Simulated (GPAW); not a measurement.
## Li K ELNES/XANES of Li (Lithium, Im-3m) from DFT

What does one-electron theory with a core hole give for the Li K edge of Li (Lithium, Im-3m)?

Program: GPAW 26.7.0. Level of theory: X-ray absorption from dipole matrix elements to empty bands, plane-wave PAW LDA. Results are calculated unless marked as measured.

## Step 1: Set-up

The structure is cubic, space group Im-3m (No. 229). Conventional cell: a = 3.509 Å, b = 3.509 Å, c = 3.509 Å, α = 90.00°, β = 90.00°, γ = 90.00°. Nearest to Li lie 8 Li at 3.04 Å.

## Step 2: The field without a hole

A plain self-consistent run shows whether there is a gap, which decides the set-up of the core-hole run.

Input file scf.py:

```python
import numpy as np
from ase import Atoms
from ase.parallel import parprint, paropen
from gpaw import GPAW, PW, FermiDirac, Mixer, MixerDif, setup_paths
from gpaw.test import gen
setup_paths.insert(0, '.')
gen('Li', name='nch1s', xcname='LDA', corehole=(1, 0, 0), write_xml=True)
from gpaw.mpi import world
world.barrier()

atoms = Atoms('Li',
    cell=[[-1.75465, 1.75465, 1.75465],
     [1.75465, -1.75465, 1.75465],
     [1.75465, 1.75465, -1.75465]],
    scaled_positions=[[0, 0, 0]],
    pbc=True)
atoms.calc = calc = GPAW(legacy_gpaw=True, mode=PW(500), xc='LDA', setups={0: 'nch1s'},
    kpts={'size': (10, 10, 10), 'gamma': True}, occupations=FermiDirac(0.05),
    charge=0, mixer=Mixer(0.1, 5, 50), maxiter=150,
    convergence={'density': 0.0001}, txt='scf.txt')
energy = atoms.get_potential_energy() + calc.get_reference_energy()
ef = calc.get_fermi_level()
out = dict(energy=energy, fermi=ef, forces=atoms.get_forces().tolist())
parprint(f'all-electron energy {energy:.4f} eV, Fermi level {ef:.4f} eV')
ev = np.array([[calc.get_eigenvalues(k, s) for k in range(len(calc.get_ibz_k_points()))] for s in range(calc.get_number_of_spins())])
out['homo'], out['lumo'], out['counts'] = ev[ev < ef].max(), ev[ev > ef].min(), sorted(set((ev < ef).sum((0, 2)).tolist()))
out['filled'] = (ev[:, 0] < ef).sum(1).tolist()
import json
with paropen('out.json', 'w') as f:
    json.dump(out, f)
```

On the command line:

```console
> OMP_NUM_THREADS=1 mpirun -n 4 gpaw python scf.py
```

Numbers of over 12 decimals in the logs are rounded to 6 here.

The log of the run:

```text
Input parameters:
  convergence: {density: 0.0001}
  kpts: {gamma: True,
         size: (10, 10, 10)}
  maxiter: 150
  mixer: {backend: pulay,
          beta: 0.1,
          method: separate,
          nmaxold: 5,
          weight: 50}
  mode: {ecut: 500.0,
         name: pw}
  occupations: {fixmagmom: False,
                name: fermi-dirac,
                width: 0.05}
  setups: {0: nch1s}

Initialize ...

[... PAW data sets ...]

Reference energy: -199.608805  # eV

Spin-paired calculation

[... convergence settings ...]
Symmetries present (total): 48
  [... symmetry matrices ...]

1000 k-points: 10 x 10 x 10 Monkhorst-Pack grid + [1/20,1/20,1/20]
47 k-points in the irreducible part of the Brillouin zone
       k-points in crystal coordinates                weights
   0:     0.00000000    0.00000000    0.00000000          1/1000
   1:     0.10000000    0.00000000    0.00000000         12/1000
   2:     0.10000000    0.10000000   -0.10000000          6/1000
   3:     0.20000000    0.00000000   -0.10000000         24/1000
   4:     0.20000000    0.00000000    0.00000000         12/1000
   5:     0.20000000    0.10000000   -0.10000000         24/1000
   6:     0.20000000    0.20000000   -0.20000000          6/1000
   7:     0.30000000   -0.10000000   -0.10000000          8/1000
   8:     0.30000000    0.00000000   -0.10000000         48/1000
   9:     0.30000000    0.00000000    0.00000000         12/1000
          ...
  46:     0.50000000    0.50000000    0.50000000          1/1000

Wave functions: Plane wave expansion
  Cutoff energy: 500.000 eV
  Number of coefficients (min, max): 490, 567
  Pulay-stress correction: 0.000000 eV/Ang^3 (de/decut=0.000000)
  Using FFTW library
  Wavefunction extrapolation:
    Improved wavefunction reuse through dual PAW basis

Occupation numbers: Fermi-Dirac:
  width: 0.0500  # eV

Eigensolver
   Davidson(niter=2)

Densities:
  Coarse grid: 16*16*16 grid
  Fine grid: 32*32*32 grid
  Total Charge: 0.000000

Density mixing:
  Method: separate
  Backend: pulay
  Linear mixing parameter: 0.1
  old densities: 5
  Width of damping distribution: 1.1
  Damping of long wavelength oscillations: 50

[... Hamiltonian set-up ...]
Number of atoms: 1
Number of atomic orbitals: 4
Number of bands in calculation: 4
Number of valence electrons: 1
Bands to converge: occupied

... initialized

Initializing position-dependent things.

Density initialized from atomic densities
Creating initial wave functions:
  4 bands from LCAO basis set

       Li

Atomic positions and initial magnetic moments

Positions:
   0 Li     0.000000    0.000000    0.000000    ( 0.0000,  0.0000,  0.0000)

Unit cell:
           periodic     x           y           z      points  spacing
  1. axis:    yes   -1.754650    1.754650    1.754650    16     0.1551
  2. axis:    yes    1.754650   -1.754650    1.754650    16     0.1551
  3. axis:    yes    1.754650    1.754650   -1.754650    16     0.1551

  Lengths:   3.039143   3.039143   3.039143
  Angles:  109.471221 109.471221 109.471221

Effective grid spacing dv^(1/3) = 0.1741

iter:   1    -2.015446
iter:   2    -2.016172   -2.12  -1.24
iter:   3    -2.016306   -2.40  -1.26
iter:   4    -2.016680   -3.53  -1.41
iter:   5    -2.016693c  -5.62  -3.00
iter:   6    -2.016677c  -6.06  -2.26
iter:   7    -2.016677c  -7.85c -4.54c

Converged after 7 iterations.

Dipole moment: (-0.000000, -0.000000, -0.000000) |e|*Ang

Energy contributions relative to reference atoms: (reference = -199.608805)

Kinetic:         +1.629186
Potential:       -1.454048
External:        +0.000000
XC:              -2.189125
Entropy (-ST):   -0.006488
Local:           +0.000554
SIC:             +0.000000
--------------------------
Free energy:     -2.019921
Extrapolated:    -2.016677

Showing only first 2 kpts
 Kpt  Band  Eigenvalues  Occupancy
  0     0     -3.35412    2.00000
  0     1     13.78413    0.00000

  1     0     -3.17151    2.00000
  1     1     12.63892    0.00000

Fermi level: 0.10418

No gap
No difference between direct/indirect transitions

Forces in eV/Ang:
  0 Li   -0.00000    0.00000    0.00000
Scalar-relativistic atomic LDA calculation for Li (Lithium, Z=3)
Core hole in 1s state (1s occupation: 2.0)
300 radial gridpoints.
|------------------------------------------------|
|------------------------------------------------|
[... the atom generator's iteration count ...]

Energy contributions:
-------------------------
Kinetic:       +7.239206
XC:            -1.652020
Potential:    -12.922674
-------------------------
Total:         -7.335488

state      eigenvalue         ekin         rmax
-----------------------------------------------
1s^2.0 :    -1.878344     3.502985        0.365
2s^1.0 :    -0.105610     0.233235        3.124
2p^0.0 :    -0.041382     0.137004        3.898
-----------------------------------------------
(units: Bohr and Hartree)

Generating PAW setup
Kinetic energy of the core from tauc = 7.006868
Cutoffs:
rc(s)=2.000
rc(p)=2.000
rc(d)=2.000
rc(vbar)=1.800
rc(comp)=2.000
rc(nct)=2.000

Kinetic energy of the core states: 7.005971
Charge: 0.0
Core electrons: 2.0
Valence electrons: 1.0
Pseudo-core charge: 0.168869
Shape function alpha=2.500
Pseudo-electron charge 1.164086
state    eigenvalue         norm
--------------------------------
2s(1) :    -0.105610     0.995217
*s    :     0.894390
2p(0) :    -0.041382     0.995581
*p    :     0.958618
*d    :     0.000000
--------------------------------

Diagonalizing with gridspacing h=0.050

state   all-electron     PAW
-------------------------------
2s:      -0.105610    -0.105589
2p:      -0.041382    -0.041286
*d:                    0.026692
*f:                    0.061621
-------------------------------
all-electron energy -201.6255 eV, Fermi level 0.1042 eV
```

Wall time 2.3 s (4 MPI ranks of Arm Neoverse V2, shared host); peak memory 0.15 GiB.

The mesh shows no gap, so the system is treated as a metal and the core electron is put at the Fermi level (neutral cell).

## Step 3: Spectrum without a core hole, Li atom 1

Without a hole the spectrum is the empty density of states of the right symmetry on the absorber, weighted by matrix elements. It needs only the small cell and serves as the baseline. The data set with a hole of occupation 0 only carries the core orbital.

The absorber has 8 Li at 3.04 Å and 6 Li at 3.51 Å (cube and octahedron, as in bcc, site symmetry m-3m).

Input file xas.py:

```python
import numpy as np
from ase import Atoms
from ase.parallel import parprint, paropen
from gpaw import GPAW, PW, FermiDirac, Mixer, MixerDif, setup_paths
from gpaw.test import gen
setup_paths.insert(0, '.')
gen('Li', name='nch1s', xcname='LDA', corehole=(1, 0, 0), write_xml=True)
from gpaw.mpi import world
world.barrier()

atoms = Atoms('Li',
    cell=[[-1.75465, 1.75465, 1.75465],
     [1.75465, -1.75465, 1.75465],
     [1.75465, 1.75465, -1.75465]],
    scaled_positions=[[0, 0, 0]],
    pbc=True)
atoms.calc = calc = GPAW(legacy_gpaw=True, mode=PW(500), xc='LDA', setups={0: 'nch1s'},
    kpts={'size': (14, 14, 14), 'gamma': True}, occupations=FermiDirac(0.1),
    charge=0, mixer=Mixer(0.1, 5, 50), maxiter=150,
    convergence={'density': 0.0001}, txt='scf.txt')
energy = atoms.get_potential_energy() + calc.get_reference_energy()
ef = calc.get_fermi_level()
out = dict(energy=energy, fermi=ef, forces=atoms.get_forces().tolist())
parprint(f'all-electron energy {energy:.4f} eV, Fermi level {ef:.4f} eV')
ev = np.array([[calc.get_eigenvalues(k, s) for k in range(len(calc.get_ibz_k_points()))] for s in range(calc.get_number_of_spins())])
out['homo'], out['lumo'], out['counts'] = ev[ev < ef].max(), ev[ev > ef].min(), sorted(set((ev < ef).sum((0, 2)).tolist()))
out['filled'] = (ev[:, 0] < ef).sum(1).tolist()

from ase.units import Ha
from gpaw.xas import dipole_matrix_elements
nb = int(calc.get_number_of_electrons() / 2) + 16
top = nb
nscf = calc.fixed_density(kpts={'size': (12, 12, 12), 'gamma': True},
    convergence={'eigenstates': 1.0}, txt='nscf.txt')
nscf.diagonalize_full_hamiltonian(nbands=nb)
cell = atoms.cell.array
ops = [cell.T @ U.T @ np.linalg.inv(cell.T) for U in nscf.wfs.kd.symmetry.op_scc]
E = np.arange(-25, 34, 0.1)
fwhm = np.interp(E, [4, 25], [0.9, 3.5])
Y, X, zero, highest = 0, 0, 1e9, 1e9
for spin in range(nscf.get_number_of_spins()):
    wfs = nscf.wfs
    A = dipole_matrix_elements(wfs.setups[0])
    eps = np.zeros((wfs.kd.nibzkpts, nb))
    d = np.zeros((3, A.shape[1], wfs.kd.nibzkpts, nb), complex)
    for kpt in wfs.kpt_u:
        if kpt.s == spin and 0 in kpt.P_ani:
            eps[kpt.k] = kpt.eps_n * Ha
            d[:, :, kpt.k] = (kpt.weight * wfs.nspins / 2) ** 0.5 * np.inner(A, kpt.P_ani[0])
    world.sum(eps)
    world.sum(d)
    T = np.einsum('amkn,bmkn->abkn', d, d.conj()).real
    T = sum(np.einsum('ai,ijkn,bj->abkn', R, T, R) for R in ops) / len(ops)
    empty = eps > ef
    zero, highest = min(zero, eps[empty].min()), min(highest, eps[:, top - 1].min())
    lines = [(eps, T, empty)] if spin == 0 else lines + [(eps, T, empty)]
for eps, T, empty in lines:
    f = np.einsum('aakn->akn', T).reshape(3, -1)
    x = eps.ravel() - zero
    w = np.interp(x, E, fwhm) / 2.35482
    g = np.exp(-0.5 * ((E[:, None] - x) / w) ** 2) / (w * (2 * np.pi) ** 0.5)
    Y = Y + (f * empty.ravel()) @ g.T
    X = X + (f * ~empty.ravel()) @ g.T
out.update(E=E.round(2).tolist(), xas=Y.tolist(), xes=X.tolist(), zero=zero, valid=highest - zero, nk=len(eps), nb=nb)
for i in range(0, len(E), 10):
    parprint(f'{E[i]:7.2f}', *(f'{v:10.3e}' for v in Y[:, i]))
import json
with paropen('out.json', 'w') as f:
    json.dump(out, f)
```

On the command line:

```console
> OMP_NUM_THREADS=1 mpirun -n 4 gpaw python xas.py
```

The log of the run:

```text
Input parameters:
  convergence: {density: 0.0001}
  kpts: {gamma: True,
         size: (14, 14, 14)}
  maxiter: 150
  mixer: {backend: pulay,
          beta: 0.1,
          method: separate,
          nmaxold: 5,
          weight: 50}
  mode: {ecut: 500.0,
         name: pw}
  occupations: {fixmagmom: False,
                name: fermi-dirac,
                width: 0.1}
  setups: {0: nch1s}

Initialize ...

[...]
*p    :     0.958618
*d    :     0.000000
--------------------------------

Diagonalizing with gridspacing h=0.050

state   all-electron     PAW
-------------------------------
2s:      -0.105610    -0.105589
2p:      -0.041382    -0.041286
*d:                    0.026692
*f:                    0.061621
-------------------------------
all-electron energy -201.6325 eV, Fermi level 0.0658 eV
[...]
32.00  1.893e-03  1.893e-03  1.893e-03
  33.00  1.783e-03  1.783e-03  1.783e-03
[key lines of the parts left out:]
Converged after 7 iterations.
Dipole moment: (-0.000000, -0.000000, -0.000000) |e|*Ang
Free energy:     -2.032270
Fermi level: 0.06583
```

Elapsed: 9.2 s, on 4 MPI ranks; peak memory 0.19 GiB; 37 s of CPU time.

The Li K spectrum, Li atom 1, no core hole (energy from the lowest empty level; intensity scaled to a mean of 1 over the first 20 eV):

```
E (eV)  intensity
  -2.0       0.00
  -1.4       0.00
  -0.8       0.02
  -0.2       0.28
   0.4       0.68
   1.0       0.71
   1.6       0.47
   2.2       0.33
   2.8       0.41
   3.4       0.67
   4.0       0.72
   4.6       0.68
   5.2       0.79
   5.8       0.97
   6.4       1.01
   7.0       1.05
   7.6       1.06
   8.2       1.19
   8.8       1.38
   9.4       1.55
  10.0       1.69
  10.6       1.85
  11.2       1.97
  11.8       1.88
  12.4       1.53
  13.0       1.12
  13.6       0.82
  14.2       0.67
  14.8       0.66
  15.4       0.74
  16.0       0.87
  16.6       0.96
  17.2       0.98
  17.8       0.96
  18.4       0.93
  19.0       0.89
  19.6       0.86
  20.2       0.84
  20.8       0.83
  21.4       0.83
  22.0       0.83
  22.6       0.81
  23.2       0.78
  23.8       0.74
  24.4       0.70
  25.0       0.67
  25.6       0.66
  26.2       0.67
  26.8       0.69
  27.4       0.70
  28.0       0.69
  28.6       0.67
  29.2       0.64
  29.8       0.60
  30.4       0.56
  31.0       0.53
  31.6       0.50
```

Main maxima below 24 eV (height): 0.7 eV (0.76), 4.2 eV (0.73), 11.3 eV (1.98) and 17.1 eV (0.98). A K edge sees empty p states on the absorber.

The same matrix elements for filled bands give the Li K emission of Li atom 1 (ground-state approximation; energy from the lowest empty level, largest value 1):

```
E (eV)  emission
-24.00      0.00
-23.25      0.00
-22.50      0.00
-21.75      0.00
-21.00      0.00
-20.25      0.00
-19.50      0.00
-18.75      0.00
-18.00      0.00
-17.25      0.00
-16.50      0.00
-15.75      0.00
-15.00      0.00
-14.25      0.00
-13.50      0.00
-12.75      0.00
-12.00      0.00
-11.25      0.00
-10.50      0.00
 -9.75      0.00
 -9.00      0.00
 -8.25      0.00
 -7.50      0.00
 -6.75      0.00
 -6.00      0.00
 -5.25      0.00
 -4.50      0.00
 -3.75      0.01
 -3.00      0.09
 -2.25      0.32
 -1.50      0.64
 -0.75      0.97
  0.00      0.62
  0.75      0.03
  1.50      0.00
  2.25      0.00
  3.00      0.00
```

Emission maxima: -0.6 eV (1.00).

## Step 4: Supercell without a hole, the energy reference

The photon energy needs a difference of total energies, so the cell and mesh of the coming hole run are first run without a hole.

scf.py, as its differences from that of step 2:

```diff
@@ -10,10 +10,24 @@
 
-atoms = Atoms('Li',
-    cell=[[-1.75465, 1.75465, 1.75465],
-     [1.75465, -1.75465, 1.75465],
-     [1.75465, 1.75465, -1.75465]],
-    scaled_positions=[[0, 0, 0]],
+atoms = Atoms('Li15',
+    cell=[[-5.26395, 5.26395, -1.75465],
+     [-5.26395, 1.75465, 5.26395],
+     [5.26395, 1.75465, 5.26395]],
+    scaled_positions=[[0, 0, 0],
+     [0.2, 0.26666667, 0.13333333],
+     [0.6, 0.13333333, 0.06666667],
+     [0.4, 0.53333333, 0.26666667],
+     [0.8, 0.4, 0.2],
+     [0.8, 0.06666667, 0.53333333],
+     [0, 0.66666667, 0.33333333],
+     [0.6, 0.8, 0.4],
+     [0.4, 0.2, 0.6],
+     [0.2, 0.93333333, 0.46666667],
+     [0, 0.33333333, 0.66666667],
+     [0.6, 0.46666667, 0.73333333],
+     [0.2, 0.6, 0.8],
+     [0.8, 0.73333333, 0.86666667],
+     [0.4, 0.86666667, 0.93333333]],
     pbc=True)
 atoms.calc = calc = GPAW(legacy_gpaw=True, mode=PW(500), xc='LDA', setups={0: 'nch1s'},
-    kpts={'size': (10, 10, 10), 'gamma': True}, occupations=FermiDirac(0.05),
+    kpts={'size': (5, 5, 5), 'gamma': True}, occupations=FermiDirac(0.1),
     charge=0, mixer=Mixer(0.1, 5, 50), maxiter=150,
```

On the command line:

```console
> OMP_NUM_THREADS=1 mpirun -n 4 gpaw python scf.py
```

The log of the run:

```text
Input parameters:
  convergence: {density: 0.0001}
  kpts: {gamma: True,
         size: (5, 5, 5)}
  maxiter: 150
  mixer: {backend: pulay,
          beta: 0.1,
          method: separate,
          nmaxold: 5,
          weight: 50}
  mode: {ecut: 500.0,
         name: pw}
  occupations: {fixmagmom: False,
                name: fermi-dirac,
                width: 0.1}
  setups: {0: nch1s}

Initialize ...

[...]
--------------------------------
2s(1) :    -0.105610     0.995217
*s    :     0.894390
2p(0) :    -0.041382     0.995581
*p    :     0.958618
*d    :     0.000000
--------------------------------

Diagonalizing with gridspacing h=0.050

state   all-electron     PAW
-------------------------------
2s:      -0.105610    -0.105589
2p:      -0.041382    -0.041286
*d:                    0.026692
*f:                    0.061621
-------------------------------
all-electron energy -3024.4642 eV, Fermi level 0.1012 eV
[key lines of the parts left out:]
Converged after 9 iterations.
Dipole moment: (-0.000000, 0.000000, -0.000000) |e|*Ang
Free energy:    -30.449438
Fermi level: 0.10121
```

Run time: 10 s. Hardware: 4 MPI ranks; peak memory 0.31 GiB; 41 s of CPU time.

Reference energy: -3024.464 eV with the cores included.

(Part 1 of 3 ends here.)

[Banner, clock and machine lines of the logs are left out without a mark of their own.]

[Logs are printed without paths, hosts, clocks, repeated set-up lines and the standing remarks that a program may print on its own settings, such as how far it seeks lower states.]

[Hosts, paths, dates, database ids (printed as entryN), source tags and the programs' standing remarks are cut or masked in the printed files.]

[Lists of maxima count a maximum above −3 eV only where it reaches 4 % of the highest in the window and stands out from its surroundings by 2 % of it (1.5 % where it reaches 55 %); shoulders and weaker maxima are passed over, and of the rest the first, up to two pre-edge ones and the few strongest are named.]
